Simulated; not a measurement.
# The honeycomb AlN bilayer (AB) between two gates, part 3 of 3

How do the bands of the honeycomb AlN bilayer (AB) follow a displacement field between two gates?

Plane-wave DFT, PBE-D3(BJ), built-in PAW (the session's first sound run).

So far, gap on the k-mesh (eV): step 2 (relaxing the slab) 2.65; step 3 (gated layer, displacement field 0, start network) 2.74; step 4 (gated layer, displacement field 0.905 V/nm) 2.71; step 5 (gated layer, displacement field 1.81 V/nm) 2.68.

**7. Gated layer, displacement field 3.62 V/nm**

input.yaml

```yaml
crystal:
  lattice:
    - [3.1339909017, 0.0, 0.0]
    - [-1.5669954509, 2.7141157361, 0.0]
    - [0.0, 0.0, 35.9339095347]
  atoms:
    - { symbol: "N", position: [0.6666666667, 0.3333333333, 0.4619591972] }
    - { symbol: Al, position: [0.3333333333, 0.6666666667, 0.4629490284] }
    - { symbol: "N", position: [0.0, 0.0, 0.5380408028] }
    - { symbol: Al, position: [0.6666666667, 0.3333333333, 0.5358320083] }
  periodic: [true, true, false]
  symmetry: { detect: true }
kpoints:
  mp_grid: { grid: [30, 30, 1] }
  band_path:
    path: [[0, 0, 0], [0.5, 0, 0], [0.33333333, 0.33333333, 0], [0, 0, 0]]
    npoints: 16
hamiltonian:
  xc: pbe
  dispersion: d3bj
scf:
  occupations: { method: fermi_dirac, width: 0.02585 }
  convergence: { dr2_threshold: 1.0e-10 }
output:
  forces: true
  eigenvalues: true
  dos: { projected: true, e_range: [-3, 3], de: 0.01 }
  write_potential: true
  write_density: true
  volumetric_format: npy
  elf: true
external_charges:
  - { charge: 0, barrier: 10, axis: 3, height: 22.834, sigma: 0.25 }
  - { charge: -0.017012, axis: 3, height: 24.334, sigma: 0.5 }
  - { charge: 0, barrier: 10, axis: 3, height: 13.1, sigma: 0.25 }
  - { charge: 0.017012, axis: 3, height: 11.6, sigma: 0.5 }
```

On the command line:

```bash
> dft run input.yaml --threads 2 --pin off --max-ram 4096MiB --backend cpu --events-out ev --progress --plain --runs-dir out
```

Numbers of over 12 decimals in the logs are rounded to 6 here.

Output:

```text
[...]
Crystal: 4 atoms, lattice volume = 305.654 Å³
Basis set: ecut = 420 eV, 5917 PW (Γ), exchange–correlation on 48×48×486 points (8 copies of the dense FFT grid, shifted against one another)
Bands: 12, of which v1, the nominal top of the filled ones, is band 8 counted from 1 (7 counted from 0)
Symmetry: 6 space group operations
[...]
k-points: 91 of 900 (time reversal used)
[...]
max |Σ_I F_I| component, the external charges' with the atoms': 2.19e-6 eV/Å
--- Band table (eV; the first three rows and the last of 91) ---
  k-point 0: bands = [... 4 lower, -6.8082, -6.4260, -5.9051, -5.9051, -2.6474, -0.4371, 1.1411, 2.2777]
  k-point 1: bands = [... 4 lower, -6.8180, -6.3930, -5.9639, -5.9138, -2.5947, -0.4124, 1.1695, 2.2960]
  k-point 2: bands = [... 4 lower, -6.8469, -6.3516, -6.1090, -5.9395, -2.4488, -0.3427, 1.2467, 2.3492]
  k-point 90: bands = [... 4 lower, -9.1911, -8.7385, -6.3146, -5.2523, -0.6684, 1.5970, 1.6693, 2.6641]
[key lines of the parts left out:]
SCF converged after 13 iterations
Free energy (F): -1847.161032 eV
Fermi energy:    -3.899817 eV
```

Run time: 65 s. Hardware: 2 threads of Arm Neoverse N1, shared host; peak memory 0.66 GiB.

Running mean over a fixed 2.5 Å (it still follows the layers) of the planar mean; beyond a gate it holds the 10 eV model barrier. The electron's electrostatic potential energy less the Fermi level by z:

z (Å), electron's electrostatic potential energy less the Fermi level (eV) and a bar from the least value:
```
        4       12.0 #########################
        5       12.0 #########################
        6       12.0 #########################
        7       12.0 #########################
        8       12.0 #########################
        9       12.0 #########################
       10       12.0 #########################
       11       12.0 #########################
       12       11.4 ########################
       13        7.9 ###################
       14        4.2 #############
       15        0.9 #########
       16       -4.5 #
       17       -5.3 
       18       -4.2 ##
       19       -4.7 #
       20       -3.1 ###
       21        2.9 ############
       22        6.6 #################
       23       11.0 #######################
       24       15.0 #############################
       25       15.8 ##############################
       26       15.8 ##############################
       27       15.8 ##############################
       28       15.8 ##############################
       29       15.8 ##############################
       30       15.8 ##############################
       31       15.8 ##############################
       32       15.8 ##############################
```

The gap, the smaller of path and mesh, is 2.605 eV.

**8. Gated layer, displacement field -1.81 V/nm**

input.yaml, as its differences from that of step 7:

```diff
@@ -33,4 +33,4 @@
   - { charge: 0, barrier: 10, axis: 3, height: 22.834, sigma: 0.25 }
-  - { charge: -0.017012, axis: 3, height: 24.334, sigma: 0.5 }
+  - { charge: 0.008506, axis: 3, height: 24.334, sigma: 0.5 }
   - { charge: 0, barrier: 10, axis: 3, height: 13.1, sigma: 0.25 }
-  - { charge: 0.017012, axis: 3, height: 11.6, sigma: 0.5 }
+  - { charge: -0.008506, axis: 3, height: 11.6, sigma: 0.5 }
```

Output:

```text
[...]
Crystal: 4 atoms, lattice volume = 305.654 Å³
Basis set: ecut = 420 eV, 5917 PW (Γ), exchange–correlation on 48×48×486 points (8 copies of the dense FFT grid, shifted against one another)
Bands: 12, of which v1, the nominal top of the filled ones, is band 8 counted from 1 (7 counted from 0)
Symmetry: 6 space group operations
[...]
k-points: 91 of 900 (time reversal used)
[...]
max |Σ_I F_I| component, the external charges' with the atoms': 1.93e-6 eV/Å
--- Band table (eV; the first three rows and the last of 91) ---
  k-point 0: bands = [... 4 lower, -6.6768, -6.4292, -5.9834, -5.9834, -2.5245, -0.3948, 1.3503, 2.0527]
  k-point 1: bands = [... 4 lower, -6.6868, -6.3947, -6.0387, -5.9920, -2.4688, -0.3711, 1.3626, 2.0894]
  k-point 2: bands = [... 4 lower, -6.7163, -6.3824, -6.1553, -6.0171, -2.3141, -0.3050, 1.3934, 2.1967]
  k-point 90: bands = [... 4 lower, -9.2589, -8.7827, -6.1950, -5.3369, -0.5763, 1.4577, 1.9320, 2.9567]
[key lines of the parts left out:]
SCF converged after 14 iterations
Free energy (F): -1847.202458 eV
Fermi energy:    -3.867602 eV
```

The job ended after 73 s (2 threads; peak memory 0.65 GiB).

The gap, the smaller of path and mesh, is 2.787 eV.

**9. The series together**

This step: plane-wave DFT, PBE-D3(BJ), built-in PAW; response to a displacement field between two gates.

The potential behind each gate is read from every run and counted from the uncharged case.

Numbers from this step:

| Quantity | Value |
| --- | --- |
| electrostatic distance between the gates | 7.824 Å |
| geometric distance between the gates | 12.73 Å |

Electron's potential behind the upper gate less behind the lower, less the value without field. Table of step of the electron's potential energy between the gates by displacement field D/eps0:

```csv
displacement field D/eps0 (V/nm),step of the electron's potential energy between the gates (eV)
-1.81,-1.42
0.00,0
0.90,0.708
1.81,1.42
2.71,2.12
3.62,2.83
```

The smaller of the gaps on the path and on the k-mesh, counted as 0 under 0.03 eV. Gap against displacement field D/eps0:

```csv
displacement field D/eps0 (V/nm),gap (eV)
-1.81,2.79
0.00,2.74
0.90,2.71
1.81,2.68
2.71,2.64
3.62,2.60
```

By hand: 3.62 V/nm over the 12.73 Å between the sheets would give 4.61 V in vacuum; the run has 2.83 V, as over 7.82 Å.

**10. The same run with other settings**

This step: plane-wave DFT, PBE-D3(BJ), built-in PAW.

A run with a changed input: it repeats the earlier run at 0.905 V/nm with basis.ecutwfc to 300 eV.

input.yaml, the sections that differ from step 8:

```yaml
output:
  forces: true
  eigenvalues: true
  write_potential: true
  write_density: true
  volumetric_format: npy
external_charges:
  - { charge: 0, barrier: 10, axis: 3, height: 22.834, sigma: 0.25 }
  - { charge: -0.004253, axis: 3, height: 24.334, sigma: 0.5 }
  - { charge: 0, barrier: 10, axis: 3, height: 13.1, sigma: 0.25 }
  - { charge: 0.004253, axis: 3, height: 11.6, sigma: 0.5 }
basis:
  ecutwfc: "300 eV"
# crystal, kpoints, hamiltonian, scf: as in step 8
```

Output:

```text
Warning: basis.ecutwfc = 300 eV is below the records' recommended 420 eV, and the density's cutoff is lower with it unless basis.ecutrho_ratio is high enough to keep the records' density cutoff: compare with a run at a higher cutoff
[...]
Crystal: 4 atoms, lattice volume = 305.654 Å³
Basis set: ecut = 300 eV, 3683 PW (Γ), exchange–correlation on 36×36×432 points (8 copies of the dense FFT grid, shifted against one another)
Bands: 12, of which v1, the nominal top of the filled ones, is band 8 counted from 1 (7 counted from 0)
Symmetry: 6 space group operations
[...]
k-points: 91 of 900 (time reversal used)
[...]
SCF iter   1: F=—  HF=-1852.924455 eV  |F-HF|=—  |Δ(HF+E_count)|=         —  Δρ=7.12e-2  dr2=2.09e1  ethr=3.10e-3  ⟨swp⟩=15.0  Hψ=15424  notcnv=0
[...]
SCF iter  13: F=-1846.629480 eV  HF=-1846.629480 eV  |F-HF|=1.64e-11  |Δ(HF+E_count)|=  1.83e-10  Δρ=1.39e-7  dr2=8.23e-11  ethr=1.00e-12  ⟨swp⟩=13.7  Hψ=12718  notcnv=0
SCF 1 converged in 13 iterations: F = -1846.629480 eV  dr2 = 8.23e-11
[...]
SCF converged after 13 iterations
Free energy (F): -1846.629480 eV
[...]
Internal energy: -1846.629480 eV  (E = F + TS)
E sigma→0 (E₀):  -1846.629480 eV
Fermi energy:    -3.898119 eV
[...]
--- Forces (eV/Å), atoms and charges each counted from 1 ---
  atom   1  N      0.00000000     0.00000000    -0.02040956
  atom   2  Al    -0.00000000    -0.00000000     0.05244370
  atom   3  N      0.00000000     0.00000000    -0.04070376
  atom   4  Al    -0.00000000    -0.00000000     0.01107443
  external charge   1     0.00000000     0.00000000     0.00673268
  external charge   2     0.00000000     0.00000000    -0.00019768
  external charge   3     0.00000000     0.00000000    -0.00911410
  external charge   4     0.00000000     0.00000000     0.00018701
  max |Σ_I F_I| component, the external charges' with the atoms': 1.27e-5 eV/Å
--- Band table (eV; the first three rows and the last of 91) ---
  k-point 0: bands = [... 4 lower, -6.7541, -6.4307, -5.9602, -5.9602, -2.6100, -0.4226, 1.2529, 2.1314]
  k-point 1: bands = [... 4 lower, -6.7636, -6.4001, -6.0181, -5.9685, -2.5550, -0.3992, 1.2731, 2.1580]
  k-point 2: bands = [... 4 lower, -6.7937, -6.3739, -6.1475, -5.9946, -2.4024, -0.3302, 1.3298, 2.2393]
  k-point 90: bands = [... 4 lower, -9.2380, -8.7688, -6.2560, -5.2980, -0.6117, 1.5385, 1.8018, 2.8062]
```

It took 43 s on 2 threads; peak memory 0.46 GiB; 83 s of CPU time.

```csv
quantity,this run,earlier run,difference
gap along the path (eV),2.680,2.707,-0.027
smallest direct gap along the path (eV),3.350,3.366,-0.016
gap on the k-mesh (eV),2.680,2.708,-0.027
"potential beyond the upper barrier and gate, less the barrier, from the Fermi level (eV)",4.731,4.713,0.018
```

What moves beyond 0.01 in its unit (for the dipole 0.5 % and 5e-5 e·Å): gap on the k-mesh (-0.0274 eV), gap along the path (-0.0272 eV), potential beyond the upper barrier and gate, less the barrier, from the Fermi level (+0.0182 eV) and smallest direct gap along the path (-0.0159 eV).

The change shows in the results, which are not taken further.

**11. A changed input**

This step: plane-wave DFT, PBE-D3(BJ), built-in PAW, but for the change named below.

Another changed input: it repeats the earlier run at 0.905 V/nm with crystal.symmetry from detect: true to detect: false and hamiltonian.dispersion from d3bj to d3bjatm.

input.yaml, as its differences from that of step 10:

```diff
@@ -11,3 +11,3 @@
   periodic: [true, true, false]
-  symmetry: { detect: true }
+  symmetry: { detect: false }
 kpoints:
@@ -19,3 +19,3 @@
   xc: pbe
-  dispersion: d3bj
+  dispersion: d3bjatm
 scf:
@@ -34,3 +34 @@
   - { charge: 0.004253, axis: 3, height: 11.6, sigma: 0.5 }
-basis:
-  ecutwfc: "300 eV"
```

Output:

```text
[...]
Crystal: 4 atoms, lattice volume = 305.654 Å³
Basis set: ecut = 420 eV, 5917 PW (Γ), exchange–correlation on 48×48×486 points (8 copies of the dense FFT grid, shifted against one another)
Bands: 12, of which v1, the nominal top of the filled ones, is band 8 counted from 1 (7 counted from 0)
Symmetry: 1 space group operations
k-points: 452 of 900 (time reversal used)
[...]
SCF iter   1: F=—  HF=-1853.708707 eV  |F-HF|=—  |Δ(HF+E_count)|=         —  Δρ=7.33e-2  dr2=2.18e1  ethr=3.10e-3  ⟨swp⟩=15.3  Hψ=78224  notcnv=0
[...]
SCF iter  13: F=-1847.187893 eV  HF=-1847.187893 eV  |F-HF|=2.50e-12  |Δ(HF+E_count)|=  8.06e-10  Δρ=1.95e-7  dr2=6.09e-11  ethr=1.00e-12  ⟨swp⟩=14.3  Hψ=66598  notcnv=0
SCF 1 converged in 13 iterations: F = -1847.187893 eV  dr2 = 6.09e-11
[...]
SCF converged after 13 iterations
Free energy (F): -1847.187893 eV
[...]
Internal energy: -1847.187893 eV  (E = F + TS)
E sigma→0 (E₀):  -1847.187893 eV
Fermi energy:    -3.875323 eV
[...]
--- Forces (eV/Å), atoms and charges each counted from 1 ---
  atom   1  N     -0.00000001     0.00004751    -0.04208027
  atom   2  Al    -0.00000000    -0.00004659     0.04909324
  atom   3  N      0.00000004     0.00004200    -0.03309971
  atom   4  Al    -0.00000002    -0.00004289     0.02845954
  external charge   1     0.00000000     0.00000000     0.00655533
  external charge   2     0.00000000     0.00000000    -0.00019265
  external charge   3     0.00000000     0.00000000    -0.00892989
  external charge   4     0.00000000     0.00000000     0.00019206
  max |Σ_I F_I| component, the external charges' with the atoms': 2.34e-6 eV/Å
--- Band table (eV; the first three rows and the last of 452) ---
  k-point 0: bands = [... 4 lower, -6.7376, -6.4226, -5.9390, -5.9390, -2.5728, -0.4006, 1.2639, 2.1501]
  k-point 1: bands = [... 4 lower, -6.7475, -6.3891, -5.9962, -5.9476, -2.5183, -0.3764, 1.2845, 2.1775]
  k-point 2: bands = [... 4 lower, -6.7767, -6.3607, -6.1286, -5.9731, -2.3673, -0.3087, 1.3383, 2.2588]
  k-point 451: bands = [... 4 lower, -7.5236, -6.7207, -6.6400, -5.4644, -1.2592, 0.0613, 1.4959, 1.7938]
```

Wall time 4.9 min (2 threads); peak memory 1.8 GiB; 9.7 min of CPU time.

Numbers from this step:

| Quantity | Value |
| --- | --- |
| gap on the k-mesh | 2.708 eV |
| gap along the path | 2.707 eV |
| smallest direct gap along the path | 3.366 eV |
| gap, the smaller of path and mesh | 2.707 eV |
| potential beyond the upper barrier and gate, less the barrier, from the Fermi level | 4.713 eV |

The electronic bands at the labelled points (eV, zero at the Fermi level of the run, which the smearing sets inside the gap):

```csv
point,band 5,band 6,band 7,band 8,band 9,band 10,band 11,band 12
Γ,-2.86,-2.55,-2.06,-2.06,1.30,3.47,5.14,6.03
halfway,-3.93,-3.28,-2.44,-1.85,2.96,4.00,5.08,6.64
M,-3.65,-2.85,-2.76,-1.59,2.62,3.94,5.37,5.67
halfway,-4.57,-3.73,-2.61,-1.49,3.04,4.61,5.95,6.22
K,-5.34,-4.88,-2.37,-1.41,3.26,5.41,5.68,6.69
halfway,-3.94,-3.60,-2.88,-1.70,3.40,4.20,4.97,7.01
Γ,-2.86,-2.55,-2.06,-2.06,1.30,3.47,5.14,6.03
```

The electronic bands as a text plot (rows in eV, shown from -7.1 to 5.7 only):

```
    5.4 |++++++++++     +++++++++      +++++    +++    ++++++++++
    4.9 |          +++++           ++++     +++    ++++
    4.3 |                       +++            ++  ++++++
    3.8 |  +++++++++++++++++++++                ++++     ++++++
    3.3 |++         +++++          +++++++++++++    +++        ++
    2.7 |        +++     ++++++++++                    ++
    2.2 |      ++                                        +++
    1.7 |  ++++                                             +++
    1.2 |++                                                    ++
    0.6 |
    0.1 |
   -0.4 |
   -1.0 |
   -1.5 |           **********************************
   -2.0 |***********                                  ***********
   -2.6 |****    ******************************       ****  *****
   -3.1 |************    *********             ******* **********
   -3.6 |   *** ***  ***********  **            *************
   -4.2 |      **  **           *** **       *** ******  *
   -4.7 |        ***               ** *******  **     ***
   -5.2 |*************               **********  ****************
   -5.8 |           ******         **************  *
   -6.3 |             *** *********   *************
   -6.8 |                *************
         Γ                   M           K                      Γ
```

```csv
quantity,this run,earlier run,difference
gap along the path (eV),2.707,2.707,-1.0e-6
smallest direct gap along the path (eV),3.366,3.366,-1.1e-5
gap on the k-mesh (eV),2.708,2.708,-3.0e-6
"potential beyond the upper barrier and gate, less the barrier, from the Fermi level (eV)",4.713,4.713,0
```

Nothing in the table moves by 0.01 in its unit.

**12. What came out**

| Property | Result |
| --- | --- |
| gap with uncharged gates | 2.74 eV |
| electrostatic distance between the gates | 7.82 Å |
| geometric distance between the gates | 12.7 Å |
| gap at 3.62 V/nm | 2.60 eV |

The gap goes from 2.74 to 2.60 eV at 3.6 V/nm. The layers screen the field: the voltage is that of a vacuum gap 4.9 Å narrower than the real distance. The gates are charged sheets behind model barriers, not atoms. Gaps are the smaller of those on the path and on the mesh; band edges between these points would make them smaller still.

[Logs are printed without paths, hosts, clocks, repeated set-up lines and the standing remarks that a program may print on its own settings, such as how far it seeks lower states.]

[Hosts, paths, dates, database ids (printed as entryN), source tags and the programs' standing remarks are cut or masked in the printed files.]

[Maps of the electrostatic potential energy from the program leave out the sawtooth potential of an applied field or a dipole correction, so their vacuum need not be flat; planar profiles and work functions include it.]
